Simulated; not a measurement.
## Band gap of TeWSe (2H monolayer) from density functionals to GW

Aim: the gap of TeWSe (2H monolayer) at several levels of theory on one structure, with the time that each takes.

Calculated with an electronic-structure code; density functionals, hybrids and G0W0, plane waves, PAW.

This is a report of a sequence of runs, with most program output left out.

### 1. Starting point

The cell holds 3 atoms: 1 W, 1 Se and 1 Te. Cell: a = 3.344 Å, b = 3.344 Å, c = 30.200 Å, α = 90.0°, β = 90.0°, γ = 120.0°. Vacuum lies along c.

As a file:

```cif
data_structure
_symmetry_space_group_name_H-M 'P 1'
_symmetry_Int_Tables_number 1
_cell_length_a 3.3436
_cell_length_b 3.3436
_cell_length_c 30.2000
_cell_angle_alpha 90.000
_cell_angle_beta 90.000
_cell_angle_gamma 120.000
_cell_volume 292.39
loop_
_atom_site_label
_atom_site_type_symbol
_atom_site_fract_x
_atom_site_fract_y
_atom_site_fract_z
_atom_site_occupancy
W1 W 0.33333 0.66667 0.50414 1
Se2 Se 0.66667 0.33333 0.55810 1
Te3 Te 0.66667 0.33333 0.44190 1
```

The structure was relaxed with PBEsol-D3(BJ). At the settings of the band run the largest force is still 0.08 eV/Å. The runs that relaxed it are not among those shown. Spin-orbit coupling is left out unless a step names it. The Coulomb interaction is cut off across the vacuum.

The logs state that the PAW files were generated under PBE.

### 2. PBEsol on the 6×6×1 mesh

Levels along a band path and on the mesh show where this functional puts the band edges.

This step: DFT, PBEsol, plane waves, PAW; PAW set soft_1.

The input, input.yaml:

```yaml
crystal:
  lattice:
    - [3.3435786038, 0.0, 0.0]
    - [-1.6717893019, 2.8956240105, 0.0]
    - [0.0, 0.0, 30.2]
  atoms:
    - { symbol: W, position: [0.3333333333, 0.6666666667, 0.5041386363] }
    - { symbol: Se, position: [0.6666666667, 0.3333333333, 0.5581009064] }
    - { symbol: Te, position: [0.6666666667, 0.3333333333, 0.4418990936] }
  periodic: [true, true, false]
kpoints:
  mp_grid: { grid: [6, 6, 1] }
  band_path:
    path:
      - [0, 0, 0]
      - [0.5, 0, 0]
      - [0.3333333333333, 0.3333333333333, 0]
      - [0, 0, 0]
    npoints: 10
hamiltonian:
  xc: pbesol
  pseudopotentials: { kind: paw, paw: { folder: soft_1 }, xc_functional: pbe }
scf:
  occupations: { method: fermi_dirac, width: 0.02 }
  n_extra_bands: 5
output:
  eigenvalues: true
  forces: true
  stress: true
  write_density: true
  write_potential: true
  elf: true
  volumetric_format: npy
```

Run with:

```
$ dft run input.yaml --threads 4 --pin off --max-ram 17510MiB --backend cpu --events-out ev --progress --plain --runs-dir out
```

It took 5.3 s on 4 threads of Arm Neoverse V1, shared host; peak memory 0.62 GiB; 20 s of CPU time.

Numbers from this step:

```
filled bands                    : 23
gap                             : 1.468 eV
valence top at                  : K
conduction bottom at            : k = (0.200, 0.200, 0.000)
least direct gap                : 1.641 eV
cell height                     : 30.2 Å
thickness between outer atoms   : 3.509 Å
ionisation potential (top face) : 5.306 eV
electron affinity (top face)    : 3.838 eV
```

Over mesh and path the gap is 1.468 eV, from k = (0.333, 0.333, 0.000) to k = (0.200, 0.200, 0.000). The least direct gap found is 1.641 eV, at k = (0.333, 0.333, 0.000). On the 6×6×1 mesh alone the same run gives 1.492 eV, so that mesh misses an edge of PBEsol: 1.492 − 1.468 = +0.024 eV. The program's warnings for this run: xc potential rough in thin density.

### 3. PBEsol+SOC on the 6×6×1 mesh

This run has two-component orbitals with spin-orbit coupling.

This step: DFT, PBEsol with spin-orbit coupling, plane waves, PAW; PAW set soft_1.

The input, input.yaml:

```yaml
crystal:
  lattice:
    - [3.3435786038, 0.0, 0.0]
    - [-1.6717893019, 2.8956240105, 0.0]
    - [0.0, 0.0, 30.2]
  atoms:
    - { symbol: W, position: [0.3333333333, 0.6666666667, 0.5041386363] }
    - { symbol: Se, position: [0.6666666667, 0.3333333333, 0.5581009064] }
    - { symbol: Te, position: [0.6666666667, 0.3333333333, 0.4418990936] }
  periodic: [true, true, false]
kpoints:
  mp_grid: { grid: [6, 6, 1] }
  band_path:
    path:
      - [0.0, 0.0, 0.0]
      - [0.5, 0.0, 0.0]
      - [0.3333333333, 0.3333333333, 0.0]
      - [0.2, 0.2, 0.0]
    npoints: 1
hamiltonian:
  xc: pbesol
  pseudopotentials: { kind: paw_fr, paw: { folder: soft_1 }, xc_functional: pbe }
scf:
  occupations: { method: fixed }
  n_extra_bands: 10
magnetization:
  noncollinear: true
  spin_orbit: true
output:
  eigenvalues: true
  forces: true
  stress: true
```

The job ended after 17 s (4 threads; peak memory 1.5 GiB; 67 s of CPU time).

Numbers from this step:

```yaml
gap: 1.148 eV
valence_top_at: K
conduction_bottom_at: k = (0.200, 0.200, 0.000)
least_direct_gap: 1.349 eV
cell_height: 30.2 Å
thickness_between_outer_atoms: 3.509 Å
ionisation_potential_top_face: 5.073 eV
electron_affinity_top_face: 3.925 eV
```

Over mesh and listed points the gap is 1.148 eV, from k = (0.333, 0.333, 0.000) to k = (0.200, 0.200, 0.000). The least direct gap found is 1.349 eV, at k = (0.333, 0.333, 0.000). On the 6×6×1 mesh alone the same run gives 1.217 eV, so that mesh misses an edge of PBEsol+SOC: 1.217 − 1.148 = +0.069 eV. PBEsol+SOC against PBEsol: 1.148 − 1.468 = −0.320 eV, with the same mesh, set of files (read in its fully relativistic form for the spin-orbit run) and cutoff, and both edges at the same k points. The spin-orbit run sees mesh and listed points alone, so its gap is an upper bound: the coupling can move an edge off these points, the more so as this crystal has no centre of inversion, and the change over the zone, its sign included where it is small, is not known.

### 4. HSE06 on the 6×6×1 mesh

HSE06 mixes in a quarter of exact exchange at short range.

This step: DFT, HSE06, plane waves, PAW; PAW set soft_1.

input.yaml, the sections that differ from step 3:

```yaml
hamiltonian:
  xc: hse06
  pseudopotentials: { kind: paw, paw: { folder: soft_1 } }
scf:
  occupations: { method: fixed }
  n_extra_bands: 5
output:
  eigenvalues: true
# crystal, kpoints: as in step 3
# magnetization: removed
```

It took 84 s on 4 threads; peak memory 4.3 GiB; 5.2 min of CPU time.

This step gave:

| Property | Result |
| --- | --- |
| gap | 1.934 eV |
| valence top at | K |
| conduction bottom at | k = (0.200, 0.200, 0.000) |
| least direct gap | 2.135 eV |
| ionisation potential (top face) | 5.628 eV |
| electron affinity (top face) | 3.693 eV |
| exact-exchange fraction | 0.25 |

Over mesh and listed points the gap is 1.934 eV, from k = (0.333, 0.333, 0.000) to k = (0.200, 0.200, 0.000). The least direct gap found is 2.135 eV, at k = (0.333, 0.333, 0.000). On the 6×6×1 mesh alone the same run gives 1.969 eV, so that mesh misses an edge of HSE06: 1.969 − 1.934 = +0.035 eV. HSE06 against PBEsol: 1.934 − 1.468 = +0.466 eV, with the same mesh, files and cutoff, and both edges at the same k points.

### 5. G0W0@PBEsol, 6×6×1 mesh, 347 empty bands, screening to 65 eV, PAW set soft_1 files

G0W0 replaces the xc potential by a self-energy built once from the orbitals of the start. Levels are corrected in the window of bands that the input names, at points of the mesh.

This step: G0W0 on PBEsol, plane waves, PAW; PAW set soft_1.

The input, input.yaml:

```yaml
crystal:
  lattice:
    - [3.3435786038, 0.0, 0.0]
    - [-1.6717893019, 2.8956240105, 0.0]
    - [0.0, 0.0, 30.2]
  atoms:
    - { symbol: W, position: [0.3333333333, 0.6666666667, 0.5041386363] }
    - { symbol: Se, position: [0.6666666667, 0.3333333333, 0.5581009064] }
    - { symbol: Te, position: [0.6666666667, 0.3333333333, 0.4418990936] }
  periodic: [true, true, false]
kpoints:
  mp_grid: { grid: [6, 6, 1] }
hamiltonian:
  xc: pbesol
  pseudopotentials: { kind: paw, paw: { folder: soft_1 }, xc_functional: pbe }
scf:
  occupations: { method: fixed }
  convergence: { dr2_threshold: 1.0e-10 }
gw:
  n_empty_bands: 347
  ecut_chi: 65.0
  qp_bands: [v2, c2]
  qp_kpoints: band_edges
  screening: { model: contour_deformation }
```

Elapsed: 3.4 min, on 4 threads; peak memory 3.1 GiB; 13 min of CPU time.

Numbers from this step:

```yaml
bands_summed: 370
plane_waves_in_the_screening_matrix: 339
g0w0_gap_over_the_corrected_points: 2.064 eV
k_of_the_valence_top: 0.3333, 0.3333, 0
k_of_the_conduction_bottom: 0.1667, 0.1667, 0
starting_gap_on_the_mesh: 1.492 eV
z_at_the_valence_top: 0.7289
z_at_the_conduction_bottom: 0.7391
least_direct_g0w0_gap_over_the_corrected_points: 2.327 eV
```

Over all 7 irreducible mesh points the G0W0 gap is 2.064 eV, from k = (0.333, 0.333, 0.000) to k = (0.167, 0.167, 0.000). The PBEsol gap of this run on the mesh is 1.492 eV. The two states that bound the G0W0 gap lie that far apart at the start, so the correction of the gap is 2.064 − 1.492 = +0.572 eV.

### 6. The ladder

Each gap is the least one over the points named; times are wall times on shared hosts, not benchmarks. A G0W0 time includes the run's own self-consistent start. Runs with listed points see these and the mesh alone, so an edge that moves elsewhere is missed. Rows marked * are further runs, not shown as steps, whose inputs differ from the G0W0 step on the same start in the columns given; solver thresholds can differ too.

| level | mesh | files, cutoff | bands summed, screening | points | gap (eV) | valence top | conduction bottom | least direct gap (eV) | time |
| --- | --- | --- | --- | --- | --- | --- | --- | --- | --- |
| PBEsol | 6×6×1 | soft_1 PAW, 420 eV | - | mesh and path | 1.468 | (0.333, 0.333, 0.000) | (0.200, 0.200, 0.000) | 1.641 | 5.3 s |
| PBEsol+SOC | 6×6×1 | soft_1 PAW, 420 eV | - | mesh and listed points | 1.148 | (0.333, 0.333, 0.000) | (0.200, 0.200, 0.000) | 1.349 | 17 s |
| HSE06 | 6×6×1 | soft_1 PAW, 420 eV | - | mesh and listed points | 1.934 | (0.333, 0.333, 0.000) | (0.200, 0.200, 0.000) | 2.135 | 84 s |
| G0W0@PBEsol* | 6×6×1 | soft_1 PAW, 420 eV | 166, 36 eV | all 7 irreducible mesh points | 2.044 | (0.333, 0.333, 0.000) | (0.167, 0.167, 0.000) | 2.350 | 45 s |
| G0W0@PBEsol | 6×6×1 | soft_1 PAW, 420 eV | 370, 65 eV | all 7 irreducible mesh points | 2.064 | (0.333, 0.333, 0.000) | (0.167, 0.167, 0.000) | 2.327 | 3.4 min |

### 7. Results

```json
{"PBEsol, over mesh and path": "1.468 eV", "PBEsol+SOC, over mesh and listed points": "1.148 eV", "HSE06, over mesh and listed points": "1.934 eV", "G0W0@PBEsol (370 bands, 6×6×1), over all 7 irreducible mesh points": "2.064 eV", "known limits": "finite bands, screening cutoff and k mesh; no spin-orbit coupling in G0W0; screening cutoff under 40 eV in some runs"}
```

In words: The rows run from 1.148 eV (PBEsol+SOC) to 2.064 eV (G0W0@PBEsol (370 bands, 6×6×1)). They differ in bands and screening cutoff of G0W0 and the points over which the gap was sought as well as in level, so only pairs that share these are like for like. PBEsol+SOC against PBEsol: 1.148 − 1.468 = −0.320 eV, with the same mesh, set of files (read in its fully relativistic form for the spin-orbit run) and cutoff, and both edges at the same k points. The spin-orbit run sees mesh and listed points alone, so its gap is an upper bound: the coupling can move an edge off these points, the more so as this crystal has no centre of inversion, and the change over the zone, its sign included where it is small, is not known. HSE06 against PBEsol: 1.934 − 1.468 = +0.466 eV, with the same mesh, files and cutoff, and both edges at the same k points. G0W0@PBEsol (370 bands, 6×6×1) moves the gap of its own start on the mesh by 2.064 − 1.492 = +0.572 eV, between the same two levels. Over mesh and path, PBEsol puts the conduction bottom at k = (0.200, 0.200, 0.000), where no G0W0 correction was computed. The G0W0 gap over the whole zone is therefore not known from this run; at its settings it can only be equal to or under the 2.064 eV found, and no correction is carried over from another point. For the start itself the gap is 1.468 eV over mesh and path and 1.492 eV on the mesh of the G0W0 run. What spin-orbit coupling does to the G0W0 levels was not computed, so no sum with the G0W0 gap is formed. For G0W0@PBEsol: from 166 bands and 36 eV to 370 bands and 65 eV the gap moves by 2.064 − 2.044 = +0.020 eV; bands and screening cutoff rise together, so their parts are not told apart. Two runs can't test a law of convergence, so the limit is not known. The G0W0 runs are scalar-relativistic. No pair of G0W0 runs that differ in the mesh alone is shown (6×6×1 is a supercell whose nearest images lie 20 Å apart), so the error from the mesh is not known here. G0W0 is shown with one set of atomic data (soft_1 PAW), so the error from the files is not known here. A screening cutoff under 40 eV is crude: G0W0@PBEsol with 166 bands at 36 eV.

[Paths, hosts, dates, memory and timing lines, banners, echoed tables and standing remarks are left out of the program output.]

[Logs are printed without paths, hosts, clocks, repeated set-up lines and the standing remarks that a program may print on its own settings, such as how far it seeks lower states.]

[Runs of the session that timed out or met a known fault of the program may be left out.]

[Cells called generated may have been cut or substituted from an entry of the Crystallography Open Database or the Materials Project.]

[Hosts, paths, dates, database ids (printed as entryN), source tags and the programs' standing remarks are cut or masked in the printed files.]
